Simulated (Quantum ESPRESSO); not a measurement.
# YbB2: cost and accuracy of cutoff, mesh and threshold together

Two starts of YbB2 are run at each rung of cutoff, mesh and threshold together.

Calculated with Quantum ESPRESSO 7.5; PBE; plane waves with SSSP 1.3 efficiency PBE potentials, no spin-orbit coupling (settings of the first rung).

**1. The structure**

Symmetry: P6/mmm, No. 191, hexagonal system. Conventional cell: a = 3.250 Å, b = 3.250 Å, c = 3.732 Å, α = 90.00°, β = 90.00°, γ = 120.00°. Nearest to Yb lie 12 B at 2.65 Å. Nearest to B lie 3 B at 1.88 Å and 6 Yb at 2.65 Å. Farther neighbours are not listed.

Structure file:

```cif
data_structure
_symmetry_space_group_name_H-M 'P6/mmm'
_symmetry_Int_Tables_number 191
_cell_length_a 3.2503
_cell_length_b 3.2503
_cell_length_c 3.7315
_cell_angle_alpha 90.000
_cell_angle_beta 90.000
_cell_angle_gamma 120.000
_cell_volume 34.14
loop_
_atom_site_label
_atom_site_type_symbol
_atom_site_symmetry_multiplicity
_atom_site_Wyckoff_symbol
_atom_site_fract_x
_atom_site_fract_y
_atom_site_fract_z
_atom_site_occupancy
Yb1 Yb 1 a 0.00000 0.00000 0.00000 1
B1 B 2 d 0.33333 0.66667 0.50000 1
```

The cell comes from the Crystallography Open Database.

**2. Rung 1, start ferro +**

The input, pw.in:

```
&CONTROL
  calculation = 'scf'
  prefix = 'pwscf'
  outdir = './tmp'
  pseudo_dir = './pseudo'
  disk_io = 'nowf'
  tprnfor = .true.
  tstress = .true.
/
&SYSTEM
  ibrav = 0
  nat = 3
  ntyp = 2
  ecutwfc = 28
  ecutrho = 220
  nbnd = 29
  occupations = 'smearing'
  smearing = 'fd'
  degauss = 0.00367493
  nspin = 2
  starting_magnetization(1) = 0.0417
  starting_magnetization(2) = 0
/
&ELECTRONS
  conv_thr = 3d-06
  electron_maxstep = 150
  mixing_beta = 0.3
/
ATOMIC_SPECIES
Yb    173.0540 Yb.paw.z_24.atompaw.wentzcovitch.v1.2.upf
B      10.8100 b_pbe_v1.4.uspp.F.UPF
CELL_PARAMETERS angstrom
   3.2503000000    0.0000000000    0.0000000000
  -1.6251500000    2.8148423699    0.0000000000
   0.0000000000    0.0000000000    3.7315000000
ATOMIC_POSITIONS crystal
Yb      0.0000000000    0.0000000000    0.0000000000
B       0.3333333333    0.6666666667    0.5000000000
B       0.6666666667    0.3333333333    0.5000000000
K_POINTS automatic
4 4 4 0 0 0
```

The run is started by

```console
$ OMP_NUM_THREADS=1 mpirun -n 2 pw.x -nk 2 -in pw.in > pw.out
```

The log of the run:

```text
Program PWSCF v.7.5 starts

     file Yb.paw.z_24.atompaw.wentzcovitch.v1.2.upf: wavefunction(s)  6S 0P 5D 0D 4F 0F renormalized
     Message from routine setup:
     using ibrav=0 with symmetry is DISCOURAGED, use correct ibrav instead

     K-points division:     npool     =       2
     Subspace diagonalization in iterative solution of the eigenvalue problem:

     bravais-lattice index     =            0
     lattice parameter (alat)  =       6.1422  a.u.
     unit-cell volume          =     230.3868 (a.u.)^3
     number of atoms/cell      =            3
     number of atomic types    =            2
     number of electrons       =        30.00
     number of Kohn-Sham states=           29
     kinetic-energy cutoff     =      28.0000  Ry
     charge density cutoff     =     220.0000  Ry
     scf convergence threshold =      3.0E-06
     mixing beta               =       0.3000
     number of iterations used =            8  plain     mixing
     Exchange-correlation=  SLA  PW   PBX  PBC
                           (   1   4   3   4   0   0   0)

     celldm(1)=   6.142177  celldm(2)=   0.000000  celldm(3)=   0.000000
     celldm(4)=   0.000000  celldm(5)=   0.000000  celldm(6)=   0.000000

     crystal axes: (cart. coord. in units of alat)
               a(1) = (   1.000000   0.000000   0.000000 )
               a(2) = (  -0.500000   0.866025   0.000000 )
               a(3) = (   0.000000   0.000000   1.148048 )

     reciprocal axes: (cart. coord. in units 2 pi/alat)
               b(1) = (  1.000000  0.577350 -0.000000 )
               b(2) = (  0.000000  1.154701  0.000000 )
               b(3) = (  0.000000 -0.000000  0.871044 )

     PseudoPot. # 1 for Yb read from file:
     Yb.paw.z_24.atompaw.wentzcovitch.v1.2.upf
     Pseudo is Projector augmented-wave + core cor, Zval = 24.0

     PseudoPot. # 2 for B  read from file:
     b_pbe_v1.4.uspp.F.UPF
     Pseudo is Ultrasoft + core correction, Zval =  3.0

     atomic species   valence    mass     pseudopotential
     Yb               24.00   173.05400     Yb( 1.00)
     B                 3.00    10.81000     B ( 1.00)

     Starting magnetic structure
     atomic species   magnetization
     Yb              0.042
     B               0.000

     24 Sym. Ops., with inversion, found

   Cartesian axes

     site n.     atom                  positions (alat units)
         1        Yb     tau(   1) = (   0.0000000   0.0000000   0.0000000  )
         2        B      tau(   2) = (  -0.0000000   0.5773503   0.5740239  )
         3        B      tau(   3) = (   0.5000000   0.2886751   0.5740239  )

     number of k points=    12  Fermi-Dirac smearing, width (Ry)=  0.0037
                       cart. coord. in units 2pi/alat
        k(    1) = (   0.0000000   0.0000000   0.0000000), wk =   0.0156250
        k(    2) = (   0.0000000   0.0000000   0.2177610), wk =   0.0312500
        k(    3) = (   0.0000000   0.0000000  -0.4355219), wk =   0.0156250
        k(    4) = (   0.0000000   0.2886751   0.0000000), wk =   0.0937500
        k(    5) = (   0.0000000   0.2886751   0.2177610), wk =   0.1875000
        [... 7 further k-points ...]

     Dense  grid:    12723 G-vectors     FFT dimensions: (  30,  30,  36)

     Smooth grid:     4613 G-vectors     FFT dimensions: (  24,  24,  24)

     Generating pointlists ...
     new r_m :   0.3358 (alat units)  2.0628 (a.u.) for type    1
     new r_m :   0.2382 (alat units)  1.4628 (a.u.) for type    2

     Initial potential from superposition of free atoms

     starting charge      29.9954, renormalised to      30.0000
     Starting wfcs are   40 randomized atomic wfcs
     Checking if some PAW data can be deallocated...

     Self-consistent Calculation

     iteration #  1     ecut=    28.00 Ry     beta= 0.30
     Davidson diagonalization with overlap
     ethr =  1.00E-02,  avg # of iterations =  5.4

     Threshold (ethr) on eigenvalues was too large:
     Diagonalizing with lowered threshold

     Davidson diagonalization with overlap
     ethr =  5.13E-04,  avg # of iterations =  1.4

     total energy              =   -1023.95235448 Ry
     estimated scf accuracy    <       0.15628966 Ry

     total magnetization       =     0.40 Bohr mag/cell
     absolute magnetization    =     0.40 Bohr mag/cell

     iteration #  2     ecut=    28.00 Ry     beta= 0.30
     Davidson diagonalization with overlap
     ethr =  5.21E-04,  avg # of iterations =  2.3

     total energy              =   -1023.92760160 Ry
     estimated scf accuracy    <       0.09644987 Ry

     total magnetization       =     0.62 Bohr mag/cell
     absolute magnetization    =     0.64 Bohr mag/cell

     [... further iterations left out ...]

     iteration # 11     ecut=    28.00 Ry     beta= 0.30
     Davidson diagonalization with overlap
     ethr =  4.39E-07,  avg # of iterations =  1.0

     total energy              =   -1023.96672576 Ry
     estimated scf accuracy    <       0.00002248 Ry

     total magnetization       =     0.28 Bohr mag/cell
     absolute magnetization    =     0.31 Bohr mag/cell

     iteration # 12     ecut=    28.00 Ry     beta= 0.30
     Davidson diagonalization with overlap
     ethr =  7.49E-08,  avg # of iterations =  1.0

     Magnetic moment per site  (integrated on atomic sphere of radius R)
     atom   1 (R=0.336)  charge= 21.4331  magn=  0.2640
     atom   2 (R=0.238)  charge=  1.5103  magn=  0.0080
     atom   3 (R=0.238)  charge=  1.5103  magn=  0.0080

     End of self-consistent calculation

     [... lines left out ...]
     the Fermi energy is    15.5772 ev

!    total energy              =   -1023.96672608 Ry
     estimated scf accuracy    <       0.00000086 Ry
     smearing contrib. (-TS)   =      -0.00251452 Ry
     internal energy E=F+TS    =   -1023.96421156 Ry

     The total energy is F=E-TS. E is the sum of the following terms:
     one-electron contribution =    -341.55463040 Ry
     hartree contribution      =     159.19894524 Ry
     xc contribution           =     -44.31505764 Ry
     ewald contribution        =    -310.11089745 Ry
     one-center paw contrib.   =    -487.18257131 Ry

     total magnetization       =     0.28 Bohr mag/cell
     absolute magnetization    =     0.30 Bohr mag/cell

     convergence has been achieved in  12 iterations

     Forces acting on atoms (cartesian axes, Ry/au):

     atom    1 type  1   force =     0.00000000   -0.00000000    0.00000000
     atom    2 type  2   force =    -0.00000000   -0.00000000   -0.00000000
     atom    3 type  2   force =     0.00000000    0.00000000    0.00000000

     Total force =     0.000000     Total SCF correction =     0.000000

     Computing stress (Cartesian axis) and pressure

          total   stress  (Ry/bohr**3)                   (kbar)     P=      -78.16
  -0.00075924  -0.00000000   0.00000000         -111.69       -0.00        0.00
  -0.00000000  -0.00075924   0.00000000           -0.00     -111.69        0.00
   0.00000000   0.00000000  -0.00007554            0.00        0.00      -11.11

=------------------------------------------------------------------------------=
   JOB DONE.
=------------------------------------------------------------------------------=
```

The job ended after 31 s (2 MPI ranks of Arm Neoverse V1, shared host; peak memory 0.24 GiB; 62 s of CPU time).

Spin moment in the atom's sphere by atom:

| atom | spin moment in the atom's sphere (μB) |
| --- | --- |
| Yb1 | 0.264 |
| B2 | 0.008 |
| B3 | 0.008 |

This step gave:

- magnetization: 0.279 μB
- final state: ferromagnetic

**3. Rung 1, start antiferro q=(0,1/2,0) +-**

The wavevector q is in fractions of the reciprocal vectors of the crystal's primitive cell, as the cells of these inputs are built from it; moments change sign between cells as cos(2π q·R).

The input, pw.in:

```
&CONTROL
  calculation = 'scf'
  prefix = 'pwscf'
  outdir = './tmp'
  pseudo_dir = './pseudo'
  disk_io = 'nowf'
  tprnfor = .true.
  tstress = .true.
/
&SYSTEM
  ibrav = 0
  nat = 6
  ntyp = 3
  ecutwfc = 28
  ecutrho = 220
  nbnd = 46
  occupations = 'smearing'
  smearing = 'fd'
  degauss = 0.00367493
  nspin = 2
  starting_magnetization(1) = 0.0417
  starting_magnetization(2) = -0.0417
  starting_magnetization(3) = 0
/
&ELECTRONS
  conv_thr = 6d-06
  electron_maxstep = 150
  mixing_beta = 0.3
/
ATOMIC_SPECIES
Yb1   173.0540 Yb.paw.z_24.atompaw.wentzcovitch.v1.2.upf
Yb2   173.0540 Yb.paw.z_24.atompaw.wentzcovitch.v1.2.upf
B      10.8100 b_pbe_v1.4.uspp.F.UPF
CELL_PARAMETERS angstrom
   3.2503000000    0.0000000000    0.0000000000
  -3.2503000000    5.6296847398    0.0000000000
   0.0000000000    0.0000000000    3.7315000000
ATOMIC_POSITIONS crystal
Yb1     0.0000000000    0.0000000000    0.0000000000
Yb2     0.0000000000    0.5000000000    0.0000000000
B       0.3333333333    0.3333333334    0.5000000000
B       0.3333333333    0.8333333333    0.5000000000
B       0.6666666667    0.1666666666    0.5000000000
B       0.6666666667    0.6666666666    0.5000000000
K_POINTS automatic
4 2 4 0 0 0
```

The log of the run:

```text
     [... lines left out ...]
Program PWSCF v.7.5 starts
     [... lines left out ...]
     number of atoms/cell      =            6
     [... lines left out ...]
     number of electrons       =        60.00
     number of Kohn-Sham states=           46
     kinetic-energy cutoff     =      28.0000  Ry
     charge density cutoff     =     220.0000  Ry
     scf convergence threshold =      6.0E-06
     [... lines left out ...]
      8 Sym. Ops., with inversion, found
     [... lines left out ...]
     number of k points=    15  Fermi-Dirac smearing, width (Ry)=  0.0037
     [... lines left out ...]
     iteration # 25     ecut=    28.00 Ry     beta= 0.30
     [... lines left out ...]
     Magnetic moment per site  (integrated on atomic sphere of radius R)
     atom   1 (R=0.336)  charge= 21.4363  magn=  0.0724
     atom   2 (R=0.336)  charge= 21.4341  magn= -0.0220
     atom   3 (R=0.238)  charge=  1.5102  magn=  0.0008
     atom   4 (R=0.238)  charge=  1.5102  magn=  0.0006
     atom   5 (R=0.238)  charge=  1.5102  magn=  0.0006
     atom   6 (R=0.238)  charge=  1.5102  magn=  0.0008
     [... lines left out ...]
     the Fermi energy is    15.5682 ev
!    total energy              =   -2047.93323674 Ry
     estimated scf accuracy    <       0.00000381 Ry
     smearing contrib. (-TS)   =      -0.00531634 Ry
     [... lines left out ...]
     total magnetization       =     0.05 Bohr mag/cell
     absolute magnetization    =     0.10 Bohr mag/cell
     convergence has been achieved in  25 iterations
     [... lines left out ...]
     Total force =     0.000022     Total SCF correction =     0.001037
     [... lines left out ...]
          total   stress  (Ry/bohr**3)                   (kbar)     P=      -53.73
     [... lines left out ...]
```

Wall time 2.4 min (2 MPI ranks); peak memory 0.41 GiB.

Spin moment in the atom's sphere by atom:

| atom | spin moment in the atom's sphere (μB) |
| --- | --- |
| Yb1 | 0.0724 |
| Yb2 | -0.0220 |
| B3 | 0.0008 |
| B4 | 0.0006 |
| B5 | 0.0006 |
| B6 | 0.0008 |

Numbers from this step:

```
magnetization : 0.054 μB
final state   : weakly magnetic
```

**4. Rung 2, start ferro +**

The input, pw.in:

```
&CONTROL
  calculation = 'scf'
  prefix = 'pwscf'
  outdir = './tmp'
  pseudo_dir = './pseudo'
  disk_io = 'nowf'
  tprnfor = .true.
  tstress = .true.
/
&SYSTEM
  ibrav = 0
  nat = 3
  ntyp = 2
  ecutwfc = 38
  ecutrho = 300
  nbnd = 29
  occupations = 'smearing'
  smearing = 'fd'
  degauss = 0.00367493
  nspin = 2
  starting_magnetization(1) = 0.0417
  starting_magnetization(2) = 0
/
&ELECTRONS
  conv_thr = 3d-07
  electron_maxstep = 150
  mixing_beta = 0.3
/
ATOMIC_SPECIES
Yb    173.0540 Yb.paw.z_24.atompaw.wentzcovitch.v1.2.upf
B      10.8100 b_pbe_v1.4.uspp.F.UPF
CELL_PARAMETERS angstrom
   3.2503000000    0.0000000000    0.0000000000
  -1.6251500000    2.8148423699    0.0000000000
   0.0000000000    0.0000000000    3.7315000000
ATOMIC_POSITIONS crystal
Yb      0.0000000000    0.0000000000    0.0000000000
B       0.3333333333    0.6666666667    0.5000000000
B       0.6666666667    0.3333333333    0.5000000000
K_POINTS automatic
6 6 6 0 0 0
```

The log of the run:

```text
     [... lines left out ...]
Program PWSCF v.7.5 starts
     [... lines left out ...]
     number of atoms/cell      =            3
     [... lines left out ...]
     number of electrons       =        30.00
     number of Kohn-Sham states=           29
     kinetic-energy cutoff     =      38.0000  Ry
     charge density cutoff     =     300.0000  Ry
     scf convergence threshold =      3.0E-07
     [... lines left out ...]
     24 Sym. Ops., with inversion, found
     [... lines left out ...]
     number of k points=    28  Fermi-Dirac smearing, width (Ry)=  0.0037
     [... lines left out ...]
     iteration # 13     ecut=    38.00 Ry     beta= 0.30
     [... lines left out ...]
     Magnetic moment per site  (integrated on atomic sphere of radius R)
     atom   1 (R=0.336)  charge= 21.4328  magn=  0.3228
     atom   2 (R=0.238)  charge=  1.5100  magn=  0.0175
     atom   3 (R=0.238)  charge=  1.5100  magn=  0.0175
     [... lines left out ...]
     the Fermi energy is    15.5514 ev
!    total energy              =   -1023.97949715 Ry
     estimated scf accuracy    <          3.6E-09 Ry
     smearing contrib. (-TS)   =      -0.00265712 Ry
     [... lines left out ...]
     total magnetization       =     0.39 Bohr mag/cell
     absolute magnetization    =     0.39 Bohr mag/cell
     convergence has been achieved in  13 iterations
     [... lines left out ...]
     Total force =     0.000000     Total SCF correction =     0.000000
     [... lines left out ...]
          total   stress  (Ry/bohr**3)                   (kbar)     P=       16.59
     [... lines left out ...]
```

Elapsed: 42 s, on 2 MPI ranks; peak memory 0.32 GiB.

Numbers from this step:

```
magnetization  : 0.392 μB
final state    : ferromagnetic
largest moment : 0.3228 μB
```

**5. Rung 2, start antiferro q=(0,1/2,0) +-**

The input, pw.in:

```
&CONTROL
  calculation = 'scf'
  prefix = 'pwscf'
  outdir = './tmp'
  pseudo_dir = './pseudo'
  disk_io = 'nowf'
  tprnfor = .true.
  tstress = .true.
/
&SYSTEM
  ibrav = 0
  nat = 6
  ntyp = 3
  ecutwfc = 38
  ecutrho = 300
  nbnd = 46
  occupations = 'smearing'
  smearing = 'fd'
  degauss = 0.00367493
  nspin = 2
  starting_magnetization(1) = 0.0417
  starting_magnetization(2) = -0.0417
  starting_magnetization(3) = 0
/
&ELECTRONS
  conv_thr = 6d-07
  electron_maxstep = 150
  mixing_beta = 0.3
/
ATOMIC_SPECIES
Yb1   173.0540 Yb.paw.z_24.atompaw.wentzcovitch.v1.2.upf
Yb2   173.0540 Yb.paw.z_24.atompaw.wentzcovitch.v1.2.upf
B      10.8100 b_pbe_v1.4.uspp.F.UPF
CELL_PARAMETERS angstrom
   3.2503000000    0.0000000000    0.0000000000
  -3.2503000000    5.6296847398    0.0000000000
   0.0000000000    0.0000000000    3.7315000000
ATOMIC_POSITIONS crystal
Yb1     0.0000000000    0.0000000000    0.0000000000
Yb2     0.0000000000    0.5000000000    0.0000000000
B       0.3333333333    0.3333333334    0.5000000000
B       0.3333333333    0.8333333333    0.5000000000
B       0.6666666667    0.1666666666    0.5000000000
B       0.6666666667    0.6666666666    0.5000000000
K_POINTS automatic
6 3 6 0 0 0
```

The log of the run:

```text
     [... lines left out ...]
Program PWSCF v.7.5 starts
     [... lines left out ...]
     number of atoms/cell      =            6
     [... lines left out ...]
     number of electrons       =        60.00
     number of Kohn-Sham states=           46
     kinetic-energy cutoff     =      38.0000  Ry
     charge density cutoff     =     300.0000  Ry
     scf convergence threshold =      6.0E-07
     [... lines left out ...]
      8 Sym. Ops., with inversion, found
     [... lines left out ...]
     number of k points=    32  Fermi-Dirac smearing, width (Ry)=  0.0037
     [... lines left out ...]
     iteration # 34     ecut=    38.00 Ry     beta= 0.30
     [... lines left out ...]
     Magnetic moment per site  (integrated on atomic sphere of radius R)
     atom   1 (R=0.336)  charge= 21.4360  magn=  0.0284
     atom   2 (R=0.336)  charge= 21.4363  magn=  0.0006
     atom   3 (R=0.238)  charge=  1.5096  magn=  0.0005
     atom   4 (R=0.238)  charge=  1.5096  magn=  0.0007
     atom   5 (R=0.238)  charge=  1.5096  magn=  0.0007
     atom   6 (R=0.238)  charge=  1.5096  magn=  0.0005
     [... lines left out ...]
     the Fermi energy is    15.5544 ev
!    total energy              =   -2047.95866932 Ry
     estimated scf accuracy    <       0.00000048 Ry
     smearing contrib. (-TS)   =      -0.00597678 Ry
     [... lines left out ...]
     total magnetization       =     0.03 Bohr mag/cell
     absolute magnetization    =     0.04 Bohr mag/cell
     convergence has been achieved in  34 iterations
     [... lines left out ...]
     Total force =     0.000018     Total SCF correction =     0.000044
     [... lines left out ...]
          total   stress  (Ry/bohr**3)                   (kbar)     P=       29.56
     [... lines left out ...]
```

Run time: 5 min. Hardware: 2 MPI ranks; peak memory 0.62 GiB; 10 min of CPU time.

Read from the output:

```
magnetization  : 0.034 μB
final state    : non-magnetic
largest moment : 0.02835 μB
```

[end of part 1 of 2]

[Logs and program files are shortened in this print: banners, set-up blocks, solver, clock and traceback lines can be left out without a mark of their own.]

[Logs are printed without paths, hosts, clocks, repeated set-up lines and the standing remarks that a program may print on its own settings, such as how far it seeks lower states.]

[Hosts, paths, dates, database ids (printed as entryN), source tags and the programs' standing remarks are cut or masked in the printed files.]

[Where a cell is said to come from a database of computed structures, the database is the Materials Project.]
